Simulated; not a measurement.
# Glassy CaAl2SiO6 (120 atoms): cost and accuracy of settings, part 2 of 2

One fixed geometry of glassy CaAl2SiO6 (120 atoms) is solved on a ladder of settings. A setting counts as converged where the r.m.s. difference of forces stays under 1 % of the r.m.s. force.

Kohn-Sham DFT, PBE, PAW (set soft_2), plane waves.

The cell: 24 Al, 12 Ca, 72 O and 12 Si. The quench rate of 20 K/ps far exceeds what a furnace or splat quench reaches. The network of bonds at the start is that of the classical potential that made the cell. Only the Γ point is sampled, in a cell whose shortest periodic width is 11 Å.

So far. Step 9 (A run with a doubtful setting): The fault in the input: a keyword of another program (scf.mixing_beta = 60). The fix is to take the foreign keyword out. Step 10 (Another setting: crystal.symmetry.detect = false and …): Forces differ from the reference by 12 meV/Å r.m.s., 1.00 % of their size; the pressure by -2.6 GPa. The program warns that the dispersion model switches parameters near this geometry, so part of the change in forces and pressure may be an artefact.

## 12. The reference in detail

With the settings judged, the reference run is read for its physics.

Neighbours are counted within 2.48 Å (O-Al), 2.93 Å (O-Ca), 2.12 Å (O-Si).

Length of the force by element and coordination:

```csv
element,coordination,atoms,mean length of the force (eV/Å),spread,least,most
Al,all,24,1.89,0.735,0.560,3.32
Al,4,16,1.96,0.799,0.560,3.32
Al,5,7,1.88,0.493,1.10,2.73
Al,6,1,0.899,0,0.899,0.899
Ca,all,12,0.699,0.323,0.306,1.40
Ca,5,2,0.365,0.059,0.306,0.424
Ca,6,6,0.626,0.237,0.312,0.970
Ca,7,4,0.974,0.296,0.569,1.40
O,all,72,1.80,1.18,0.215,7.81
O,2,8,2.15,1.09,1.12,4.76
O,3,46,1.66,0.907,0.491,5.08
O,4,17,2.04,1.71,0.215,7.81
O,5,1,1.17,0,1.17,1.17
Si,all,12,2.81,1.55,1.37,6.74
```

Löwdin charges by element and coordination (they lack the spilled electrons, 0.067 e an atom on average):

```csv
element,coordination,atoms,mean charge (e),spread,least,most
Al,all,24,1.28,0.0487,1.18,1.36
Al,4,16,1.28,0.0557,1.18,1.36
Al,5,7,1.29,0.0317,1.23,1.31
Al,6,1,1.27,0,1.27,1.27
Ca,all,12,1.79,0.0148,1.76,1.81
Ca,5,2,1.80,0.001,1.80,1.80
Ca,6,6,1.79,0.0184,1.76,1.81
Ca,7,4,1.80,0.0121,1.78,1.81
O,all,72,-0.898,0.0749,-1.14,-0.742
O,2,8,-0.863,0.0541,-0.982,-0.805
O,3,46,-0.884,0.0646,-1.05,-0.742
O,4,17,-0.947,0.0851,-1.14,-0.807
O,5,1,-0.986,0,-0.986,-0.986
Si,all,12,1.69,0.0376,1.63,1.77
```

Density of states as counts of states in windows of 1 eV (from the Fermi level), total and the larger projections:

```csv
from (eV),to (eV),total,O p,Al p
-14,-10,0.0,0.0,0.0
-10,-9,4.2,2.8,0.1
-9,-8,5.4,3.8,0.1
-8,-7,15.6,11.2,0.5
-7,-6,28.6,21.8,1.2
-6,-5,40.7,31.8,2.6
-5,-4,60.3,49.5,4.4
-4,-3,71.1,62.2,3.6
-3,-2,83.2,76.5,2.4
-2,-1,77.4,73.1,1.1
-1,0,42.6,40.5,0.6
0,1,3.0,2.8,0.0
1,3,0.0,0.0,0.0
3,4,2.0,0.0,0.1
4,5,10.8,0.8,1.3
```

With fixed occupations the program's Fermi level is the highest filled level; weight inside the gap is the broadening of levels at its edges.

Between -26 and -14 eV lie 216 more states.

The levels nearest the highest filled one (over half full), pooled over k-points and spins:

```csv
level less the highest filled one (eV),occupation
-0.318,2
-0.224,2
-0.183,2
-0.105,2
-0.0812,2
0,2
3.45,0
4.32,0
4.50,0
4.63,0
4.77,0
4.93,0
```

Electrostatic potential energy in the ac plane at fractional y = 0.020, with atoms of Al and Ca and O and Si within 0.2 Å of it. With pseudopotentials it is smooth inside the atoms' cores, unlike the true potential.

Values in eV, 13 rows by 16 columns, each cell a mean:
```
  9   9   8   8  10   6 -22 -36 -13 -12   0  -8  -4   3   7  11
  8   7   7   7   9  10  -9 -19   5  11   8 -11  -3  11  11  10
  9  -2   7  10  11  11 -19 -22  10  12   7 -27 -13  11  11  10
  7 -13   3   9  10  11  10  10  12  12  10   7   9  11  11  10
  3   4   6   6   8  10  10  10   6   1   8   4   7  10  10   2
-12   6   6   6   7   2   6   8  -8 -21  -5  -5  -6   7   2 -33
  8  10   9   5   0 -16  -1   8   9   8  -3  -5  -5   8  10   2
 11  11  10   5   0   5  10  11  11  10   8  -5 -26   2  10  10
 11  11  11  -3   1  10  10  11   9   4   3   2 -11   2   5   9
 10   8   6  -3   2   9   9   9   3 -24 -30  -4   7   5   5   9
  5   4   2   5   5   5   7   8   4 -20 -26  -2   8   9   7   4
  2 -13 -15   8   7   6   8   9   9   6   6   7  10   5   3  -1
  9  -1  -3  10  10   2  -6  -6  -5 -27  -3   1   2 -26 -20   8
```
Columns run along a (11.2 Å; values clipped at the 3rd and 97th percentile), rows up along c (11.2 Å). Atoms in or near the plane, at fractional coordinates: Al at (0.72, 0.53), Ca at (0.63, 0.23), O at (0.58, 0.01), O at (0.86, 0.03), O at (0.43, 0.81), O at (0.77, 0.39), O at (0.73, 0.82), O at (0.97, 0.57), Si at (0.45, 0.95).

Valence density in the ac plane at fractional y = 0.020, with atoms of Al and Ca and O and Si within 0.2 Å of it. It is the smooth field of the valence electrons, not physical close to the nuclei.

Values in e/Å³, 13 rows by 16 columns, each cell a mean:
```
0.0 0.1 0.1 0.0 0.1 0.4 0.6 0.2 0.9 2.3 0.8 0.2 0.2 0.7 0.5 0.1
0.0 0.1 0.1 0.0 0.0 0.2 1.3 1.5 0.3 0.1 0.3 1.9 1.1 0.1 0.0 0.0
0.3 1.1 0.5 0.1 0.0 0.3 3.4 3.8 0.3 0.0 0.5 4.2 2.5 0.2 0.0 0.0
0.5 2.0 0.8 0.1 0.0 0.1 0.3 0.4 0.1 0.0 0.1 0.3 0.2 0.0 0.0 0.1
0.5 0.3 0.2 0.1 0.0 0.0 0.1 0.1 0.6 1.0 0.2 0.1 0.1 0.1 0.2 0.8
2.0 0.2 0.1 0.1 0.2 0.9 0.5 0.2 1.8 2.9 0.5 0.1 0.1 0.1 0.9 5.3
0.4 0.1 0.1 0.1 0.4 2.1 1.1 0.2 0.2 0.3 0.2 0.2 0.4 0.1 0.2 1.0
0.0 0.0 0.0 0.1 0.2 0.3 0.1 0.0 0.0 0.0 0.1 1.4 4.1 0.9 0.1 0.0
0.0 0.0 0.2 1.3 0.9 0.1 0.0 0.0 0.0 0.1 0.2 0.8 2.2 0.6 0.1 0.0
0.1 0.1 0.2 1.2 0.9 0.1 0.0 0.0 0.2 2.6 3.8 0.6 0.1 0.1 0.1 0.2
0.2 0.3 0.3 0.2 0.1 0.1 0.0 0.0 0.1 2.0 3.0 0.4 0.0 0.1 0.1 0.2
0.3 2.2 2.4 0.3 0.1 0.2 0.2 0.1 0.1 0.4 0.2 0.1 0.1 0.7 0.7 0.2
0.2 1.2 1.4 0.2 0.1 0.9 1.2 0.4 1.3 4.5 1.2 0.1 0.5 4.1 3.3 0.3
```
Columns run along a (11.2 Å), rows up along c (11.2 Å). Atoms in or near the plane, at fractional coordinates: Al at (0.72, 0.53), Ca at (0.63, 0.23), O at (0.58, 0.01), O at (0.86, 0.03), O at (0.43, 0.81), O at (0.77, 0.39), O at (0.73, 0.82), O at (0.97, 0.57), Si at (0.45, 0.95).

Mean Löwdin charges: Al +1.28, Ca +1.79, O -0.90, Si +1.69 e (they miss 1.2 % of the electrons, so they add up to more than the cell's charge).

## 13. Local order

These statistics describe the geometry on which the runs were made.

Density 3.05 g/cm³, 11.86 Å³ an atom.

Pair distribution functions g(r), in bins of 0.2 Å:

```csv
r (Å),total,O-O,O-Al,O-Ca,O-Si,Al-Al,Al-Ca
1.40,0.04,0.00,0.00,0.00,0.30,0.00,0.00
1.60,1.77,0.00,1.79,0.00,11.16,0.00,0.00
1.80,1.89,0.00,7.55,0.00,0.65,0.00,0.00
2.00,0.24,0.00,1.01,0.00,0.00,0.00,0.00
2.20,0.11,0.00,0.20,0.51,0.00,0.00,0.00
2.40,0.73,0.40,0.12,4.64,0.00,0.00,0.00
2.60,1.29,2.77,0.15,1.86,0.00,0.55,0.00
2.80,1.14,2.45,0.21,0.93,0.25,1.01,0.00
3.00,1.23,1.88,0.33,0.36,0.36,3.49,1.93
3.20,1.09,0.88,0.74,0.70,0.70,2.90,2.25
3.40,0.94,0.74,0.99,0.34,1.01,1.69,2.58
3.60,0.94,0.63,1.06,0.96,1.22,0.45,2.57
3.80,0.94,0.56,1.41,0.91,1.36,0.28,0.96
4.00,1.12,0.67,1.61,1.10,1.67,0.50,1.12
4.20,1.04,0.69,1.47,1.11,1.52,0.67,0.55
4.40,1.08,0.88,1.50,1.05,1.31,0.70,0.30
4.60,1.03,1.07,1.00,1.30,1.12,0.93,0.46
4.80,0.95,1.15,0.77,1.28,0.54,0.93,0.51
5.00,1.00,1.36,0.58,1.31,0.71,1.34,0.16
5.20,0.97,1.26,0.73,0.92,0.73,1.24,0.51
5.40,0.98,1.33,0.76,0.63,0.84,0.87,0.87
```

Bonds by pair of elements; cutoffs follow the first minimum of g(r), held within bounds set by covalent radii, and pairs that aren't listed don't count as bonded:

```csv
pair A-B,cutoff (Å),bonds,mean length (Å),spread (Å),shortest (Å),B about A,A about B
O-Al,2.48,105,1.81,0.139,1.59,1.46,4.38
O-Ca,2.93,74,2.49,0.168,2.26,1.03,6.17
O-Si,2.12,48,1.61,0.057,1.49,0.667,4
```

How many atoms have how many bonded neighbours:

```csv
element,mean,2,3,4,5,6,7
Al,4.38,0,0,16,7,1,0
Ca,6.17,0,0,0,2,6,4
O,3.15,8,46,17,1,0,0
Si,4,0,0,12,0,0,0
```

Bond angles, per cent of each kind in bins of 5°:

```csv
angle (°),O-Ca-O,O-Al-O,Al-O-Ca,O-Si-O,Al-O-Al
50–55,0.5,0.0,0.0,0.0,0.0
55–60,4.1,0.0,0.0,0.0,0.0
60–65,6.2,0.0,0.0,0.0,0.0
65–70,5.1,0.0,0.0,0.0,0.0
70–75,6.2,1.1,1.1,0.0,0.0
75–80,6.2,2.2,0.0,0.0,0.0
80–85,7.2,6.1,4.4,0.0,0.0
85–90,9.3,5.0,8.8,1.4,7.4
90–95,8.2,10.5,16.5,1.4,3.7
95–100,5.1,11.0,8.8,5.6,7.4
100–105,1.6,13.3,7.7,19.4,3.7
105–110,3.1,15.5,16.5,27.8,5.6
110–115,4.6,10.5,7.7,25.0,13.0
115–120,5.7,5.5,6.6,6.9,9.3
120–125,3.1,6.1,7.7,11.1,9.3
125–130,3.1,3.3,3.3,0.0,3.7
130–135,2.6,1.7,3.3,1.4,14.8
135–140,1.6,1.7,1.1,0.0,9.3
140–145,4.6,0.0,2.2,0.0,1.8
145–150,3.6,1.1,0.0,0.0,5.6
150–155,3.6,0.6,1.1,0.0,3.7
155–160,2.1,0.0,2.2,0.0,1.8
160–165,0.0,1.7,1.1,0.0,0.0
165–170,1.0,1.1,0.0,0.0,0.0
170–175,1.0,1.1,0.0,0.0,0.0
175–180,0.5,1.1,0.0,0.0,0.0
```

Bond angles (no mean is given where the spread exceeds 20°):

```csv
angle,count,mean (°),spread (°)
O-Ca-O,194,-,-
O-Al-O,181,-,-
Al-O-Ca,91,108,18.3
O-Si-O,72,109,7.3
Al-O-Al,54,120,18.2
```

Oxygen atoms by the number of network formers (Si, P, Ge, B, Al, As, Ga) bound to them:

```csv
network formers bound to O,O atoms,per cent
0,0,0
1,8,11.1
2,48,66.7
3,15,20.8
4,1,1.4
```

Network units: each former by its oxygen neighbours and how many of them bridge to another former:

```csv
former,O neighbours,bridging O,atoms
Si,4,2,1
Si,4,3,4
Si,4,4,7
Al,4,3,2
Al,4,4,14
Al,5,5,7
Al,6,6,1
```

Bond length by coordination (bonds to H left out):

```csv
element,coordination,atoms,mean bond length (Å)
Al,4,16,1.75
Al,5,7,1.87
Al,6,1,1.98
Ca,5,2,2.40
Ca,6,6,2.49
Ca,7,4,2.52
O,2,8,1.67
O,3,46,1.95
O,4,17,2.12
O,5,1,2.36
```

Rings of the network by King's shortest-path rule, up to 12 atoms, one path for each pair of neighbours; H, halogens, alkali and alkaline-earth atoms are left out, and the last column divides by all other atoms, bonded or not:

```csv
ring size (atoms),rings,per network atom
4,7,0.065
6,15,0.139
8,30,0.278
10,28,0.259
12,18,0.167
```

For some of the pairs, g(r) has its first main peak near 2.7 Å (O-O), 1.8 Å (O-Al), 2.4 Å (O-Ca), 1.6 Å (O-Si), 3.1 Å (Al-Al) and 3.3 Å (Al-Ca). Counting bonds as in the table, 67 % of Al atoms have 4, 50 % of Ca atoms have 6, 64 % of O atoms have 3 and all Si atoms have 4 bonded neighbours. 67 % of the oxygens bridge two formers (Si and Al) and 11 % are non-bridging; 21 % join three; 1 % join four. The commonest Al unit has 4 oxygens, 4 of them shared with other formers (14 of 24 atoms). Rings of 8 atoms are the most common (31 % of those counted); sizes run from 4 to 12, where the search stops.

A closer look about O60, which has 2 bonded neighbours where the commonest count for O is 3: 10 atoms, nearest first, numbered in the order of the input, with positions taken from that point.

```csv
atom,x,y,z,distance (Å),bonds,Löwdin charge (e),Fx,Fy,Fz (eV/Å)
O60,0.00,0.00,0.00,0.00,2,-0.80,1.05,0.47,-0.53
Si120,-0.34,-0.91,-1.26,1.59,4,1.71,-0.18,-0.97,0.96
Si111,-0.50,0.71,1.36,1.61,4,1.73,-1.32,-3.82,-0.03
O76,-0.82,-0.69,2.25,2.49,3,-0.89,-0.77,0.22,0.26
O78,0.13,-0.12,-2.55,2.56,4,-0.92,-0.37,1.88,-1.78
O94,0.58,1.64,1.90,2.57,3,-0.84,3.30,3.03,0.66
O81,-1.96,-0.94,-1.39,2.58,3,-0.86,-0.42,0.26,-0.17
O82,-1.83,1.52,1.07,2.61,3,-0.90,-1.86,0.32,0.51
O72,0.37,-2.32,-1.51,2.79,3,-0.81,-0.41,0.26,-0.95
Ca28,1.27,1.99,-2.10,3.16,5,1.80,-0.04,0.13,0.28
```

The column of bonds counts only the pairs O-Al within 2.48 Å, O-Ca within 2.93 Å, O-Si within 2.12 Å; other neighbours, such as metal atoms beside each other in a compound, aren't counted, and periodic images can show an atom twice.

## 14. Outcome

```yaml
free_energy_per_atom: -694.5296 eV/atom
pressure: 8.868 GPa
r_m_s_force_component: 1.249 eV/Å
spacing_of_highest_filled_and_lowest_empty_level: 3.454 eV
wall_time_of_the_8_dft_runs: 5.4 min
```

**Reading.** Tightening the reference moves its forces by 0.052 % with a cutoff of 500 eV, within the tolerance. No finished run tests a denser k-mesh on its own, so convergence there is open. Of the other numerical variants, cutoff 350 eV (0.64 %) stays within 1 % of the reference. Crystal.symmetry.detect = false and hamiltonian.dispersion = "d4" (1.00 %) is in doubt, since the dispersion model switches parameters near this geometry. Among the changes of functional, dispersion, potentials or spin set against this reference that can be judged, functional HSE06 moves the forces most, by 152 meV/Å r.m.s. (12 %). Left aside here: crystal.symmetry.detect = false and hamiltonian.dispersion = "d4" (12 meV/Å). The gap changes by +1.64 eV with HSE06.

The highest filled and lowest empty levels differ by 3.45 eV (at Γ alone); a semilocal functional tends to put such gaps too low. In a disordered cell it changes from sample to sample, and tail or defect levels can set it. Counting bonds as in the table, 67 % of Al atoms have 4, 50 % of Ca atoms have 6, 64 % of O atoms have 3 and all Si atoms have 4 bonded neighbours. 67 % of the oxygens bridge two formers (Si and Al) and 11 % are non-bridging; 21 % join three; 1 % join four.

Caveats: The force components of 1.2 eV/Å r.m.s. reflect the temperature of the frame as well as the gap between the generating potential and DFT. The classical run held zero pressure, yet DFT finds 8.9 GPa in this frame, which points to a density or bond lengths far off those of this functional.

Against the measurements quoted at the start:

```csv
quantity,measured,this cell,difference,method of the measurement
nearest Si–O distance,1.6 Å,1.61 Å,+0.9 %,"high-energy XRD, Gaussian fit to PDF"
nearest Al–O distance,1.75 Å,1.77 Å,+1.1 %,"high-energy XRD, Gaussian fit to PDF"
number of O about Al,3.95,4.38,+10.8 %,"high-energy XRD, Gaussian fit to PDF"
nearest Ca–O distance,2.34 Å,2.39 Å,+2.1 %,"high-energy XRD, Gaussian fit to PDF"
number of O about Ca,5.3,6.17,+16.4 %,"high-energy XRD, Gaussian fit to PDF"
```

The cell differs from the measured distances by up to 2.1 % and neighbour counts by up to 16.4 %. Distances of this cell are positions of the first main peak of g(r), or bond means where the peak is narrow; means over all bonds within a cutoff lie farther out for broad shells. The network comes from the model that made the cell; DFT did not move the atoms, so distances and counts test that model. Our coordination numbers hang on a cutoff, and experiments count neighbours in their own ways.

Measured cost of this study's runs, whether or not they are used above (SCF and DOS, CaAl2SiO6, 120 atoms, k-mesh 1×1×1), all on 8 threads of Intel Xeon Platinum 8259CL at 2.50GHz (Skylake/Cascade Lake), shared host:

| level | cutoff | wall time |
| --- | --- | --- |
| PBE | 420 eV | 14 s |
| PBEsol | 420 eV | 13 s |
| PBE | 500 eV | 16 s |
| PBE | 350 eV | 11 s |
| HSE06 | 420 eV | 3.1 min |
| PBE+D3(BJ) | 420 eV | 13 s |
| PBE | 1240 eV | 60 s |
| PBE+D4 | 420 eV | 13 s |

[Logs are printed without paths, hosts, clocks, repeated set-up lines and the standing remarks that a program may print on its own settings, such as how far it seeks lower states.]

[Hosts, paths, dates, database ids (printed as entryN), source tags and the programs' standing remarks are cut or masked in the printed files.]
